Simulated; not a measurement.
Records of electronic-structure calculations.

```xyz
36
Lattice="9.627 0.000 0.000 -4.814 8.337 0.000 0.000 0.000 10.422" Properties=species:S:1:pos:R:3 pbc="T T T" subject="Relaxing hcp Mg, size series (36 atoms)" method="Kohn-Sham DFT, PBE, PAW (set soft_2), plane waves" program="unnamed code" settings_of_one_run="cutoff 420 eV, 2×2×2 k-mesh, cold occupations, smearing width 0.15 eV" cost="3 runs, 97 s in all on 4 threads of Arm Neoverse V2, shared host (the runs of this entry)" notes="18 levels are partly filled, by over 2 % (on the run’s k-points), as in a metal." energy_change_in_the_relaxation="-3.314 meV/atom" r_m_s_displacement="0.051 Å" largest_displacement="0.093 Å" free_energy_per_atom="-1923.7682 eV/atom" density="1.737 g/cm³" pressure="-0.4037 GPa" r_m_s_force_component="0.00077 eV/Å" wall_time_of_the_3_dft_runs="97 s"
Mg   -4.807    8.334    0.004
Mg    0.006    1.849    2.609
Mg   -4.807    8.335    5.215
Mg    0.006    1.850    7.821
Mg   -1.599    2.776    0.005
Mg   -1.598    4.629    2.610
Mg   -1.598    2.777    5.216
Mg   -1.599    4.629    7.821
Mg   -3.203    5.556    0.003
Mg   -3.202    7.408    2.609
Mg   -3.203    5.556    5.214
Mg   -3.202    7.409    7.820
Mg   -1.598    8.335    0.003
Mg    3.215    1.850    2.609
Mg   -1.597    8.334    5.214
Mg    3.216    1.850    7.820
Mg    1.611    2.776    0.004
Mg    1.611    4.629    2.609
Mg    1.611    2.776    5.215
Mg    1.611    4.628    7.820
Mg    0.006    5.555    0.004
Mg    0.006    7.407    2.610
Mg    0.006    5.556    5.216
Mg    0.007    7.407    7.822
Mg    1.611    8.335    0.006
Mg    6.424    1.850    2.611
Mg    1.611    8.335    5.217
Mg    6.424    1.850    7.821
Mg    4.819    2.778    0.004
Mg    4.820    4.629    2.610
Mg    4.820    2.777    5.215
Mg    4.820    4.630    7.820
Mg    3.215    5.556    0.005
Mg    3.215    7.408    2.610
Mg    3.215    5.556    5.215
Mg    3.215    7.408    7.821
```

[Logs are printed without paths, hosts, clocks, repeated set-up lines and the standing remarks that a program may print on its own settings, such as how far it seeks lower states.]

[Hosts, paths, dates, database ids (printed as entryN), source tags and the programs' standing remarks are cut or masked in the printed files.]
